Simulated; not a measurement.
## How fast states decay through H2ClF: band edges

PBEsol DFT, plane waves, PAW files.

The structure was built from a prototype and need not be the compound's stable phase.

Symmetry: Cm, No. 8, monoclinic system. Conventional cell: a = 6.999 Å, b = 4.343 Å, c = 4.537 Å, α = 90.00°, β = 91.93°, γ = 90.00°. Nearest to H lie 1 F at 0.99 Å. Nearest to H lie 1 Cl at 1.36 Å. F has 1 H at 0.99 Å nearest. Cl has 1 H at 1.36 Å nearest. It derives from HF. Cl for part of the F in the HF structure of space group Cmc2_1. Farther neighbours and most contacts between anions are not listed.

This step gave:

* free energy: -1893.9424 eV
* Fermi energy: -2.926 eV
* gap on the k-mesh: 6.056 eV
* gap on path: 6.056 eV, by band count; negative where bands overlap
* direct gap on path: 6.084 eV
* edge places on path: 0, 0.6928 1/A along the path

Electronic bands along the path, in eV, zero at the Fermi level (highest filled level under fixed occupations); v1 is the highest filled band, c1 the lowest empty one:

| point | v4 | v3 | v2 | v1 | c1 |
| --- | --- | --- | --- | --- | --- |
| VBM | -2.29 | -1.98 | -0.56 | 0.00 | 8.36 |
| halfway | -2.30 | -1.86 | -0.54 | -0.01 | 6.90 |
| CBM | -2.30 | -1.72 | -0.49 | -0.03 | 6.06 |

The electronic bands as a text plot (rows in eV; labels by their first letter):

```
    8.0 |++++++++++++++
    7.4 |              +++++++++
    6.8 |                       +++++++++++++
    6.2 |                                    ++++++++++++++++++++
    5.6 |
    4.9 |
    4.3 |
    3.7 |
    3.1 |
    2.5 |
    1.8 |
    1.2 |
    0.6 |
    0.0 |********************************************************
   -0.6 |********************************************************
   -1.3 |
   -1.9 |********************************************************
   -2.5 |********************************************************
   -3.1 |
   -3.8 |                                        ****************
   -4.4 |****************************************
   -5.0 |
   -5.6 |
   -6.2 |********************************************************
         V                                                      C
```

Valence density in the ac plane of the cell as run, not the conventional one, at fractional y = 0.488, with atoms of H within 0.2 Å of it. It is the smooth field of the valence electrons, not physical close to the nuclei.

Ten even steps from '_' (0.0 e/Å³) to '@' (3.8 e/Å³), each cell a mean:
```
____________..--::..________
____________......__________
______..::::..______________
______::****--..____________
____..==@@@@==..____________
____..::****--..____________
______..::----..____________
__________..::..____________
________________....________
______________..::::::..____
______________..--====--..__
______________::--======::__
____________..::--======::__
____________..::------::..__
____________..::--::....____
```
Columns run along a (4.1 Å), rows up along c (4.5 Å). Atoms in or near the plane, at fractional coordinates: H at (0.47, 0.50), H at (0.51, 0.95).

Electrostatic potential energy in the ac plane of the cell as run, not the conventional one, at fractional y = 0.488, with atoms of H within 0.2 Å of it. With pseudopotentials it is smooth inside the atoms' cores, unlike the true potential.

Ten even steps from '_' (-41 eV) to '@' (5 eV), each cell a mean:
```
@@@@@@@@@@%%--__--##%%@@@@@@
@@@@@@@@@@%%**--**%%@@@@@@@@
@@@@@@@@%%##%%%%%%@@@@@@@@@@
@@@@@@##----**%%@@@@@@@@@@@@
@@@@@@++....++%%@@@@@@@@@@@@
@@@@@@##--::++##@@@@@@@@@@@@
@@@@@@@@##++..==%%@@@@@@@@@@
@@@@@@@@%%++__--%%@@@@@@@@@@
@@@@@@@@%%##**##%%%%%%@@@@@@
@@@@@@@@@@@@%%%%##****##%%@@
@@@@@@@@@@@@%%##==....==##@@
@@@@@@@@@@@@%%**..____..**@@
@@@@@@@@@@@@%%**..____::##@@
@@@@@@@@@@@@%%**==::--++%%@@
@@@@@@@@@@%%++::==**##%%@@@@
```
Columns run along a (4.1 Å; values clipped at the 3rd and 97th percentile), rows up along c (4.5 Å). Atoms in or near the plane, at fractional coordinates: H at (0.47, 0.50), H at (0.51, 0.95).

ELF in the ac plane of the cell as run, not the conventional one, at fractional y = 0.488, with atoms of H within 0.2 Å of it. It is the smooth field of the valence electrons, not physical close to the nuclei.

Ten even steps from '_' (0.00) to '@' (0.95), each cell a mean:
```
________..::##@@@@%%**++==::
____..::----==****++--::..__
__..++**####++--....________
__--##%%%%%%##==..__________
..++##%%%%%%##++::__________
..==##%%%%####**::__________
__..==**##%%%%##::......____
____..--==##%%++----====::__
________..--====**##%%##**--
::________::==##%%@@@@@@%%##
++..____..--**%%@@@@@@@@@@%%
**::____..==##%%%%##%%@@@@@@
**::____..==**%%%%##%%@@@@@@
++..____..==##@@@@%%%%%%%%%%
--______..==@@@@@@%%%%%%##**
```
Columns run along a (4.1 Å), rows up along c (4.5 Å). Atoms in or near the plane, at fractional coordinates: H at (0.47, 0.50), H at (0.51, 0.95).

Q: Write an input that reproduces this.

The system, level and task follow from the heading and the kind of results. Meshes, cutoffs and thresholds can't be read from the results; these are the ones that the run used.

File input.yaml:

```yaml
crystal:
  lattice:
    - [2.1713573919, -3.4990379783, -0.0406202266]
    - [2.1713573919, 3.4990379783, 0.0406202266]
    - [0.0, 0.099985343, 4.5362085892]
  atoms:
    - { symbol: H, position: [0.4657213371, 0.5342786629, 0.5018593322] }
    - { symbol: H, position: [0.5122593789, 0.4877406211, -0.0470438883] }
    - { symbol: F, position: [0.3863607606, 0.6136392394, 0.6780482835] }
    - { symbol: Cl, position: [0.6356585234, 0.3643414766, 0.1911362725] }
kpoints:
  mp_grid: { grid: [8, 8, 4] }
  band_path: { path: [VBM, CBM], npoints: 30 }
scf:
  occupations: { method: fixed }
hamiltonian:
  xc: pbesol
output:
  eigenvalues: true
  write_potential: true
  write_density: true
  volumetric_format: npy
  elf: true
```

On the command line:

```console
$ dft run input.yaml --threads 2 --pin off --max-ram 4096MiB --backend cpu --events-out ev --progress --plain --runs-dir out
```

Measured cost: 6.7 s on 2 threads of Arm Neoverse V2, shared host (SCF and bands, PBEsol, H2ClF, 4 atoms, k-mesh 8×8×4, cutoff 420 eV).

[Logs are printed without paths, hosts, clocks, repeated set-up lines and the standing remarks that a program may print on its own settings, such as how far it seeks lower states.]

[Hosts, paths, dates, database ids (printed as entryN), source tags and the programs' standing remarks are cut or masked in the printed files.]
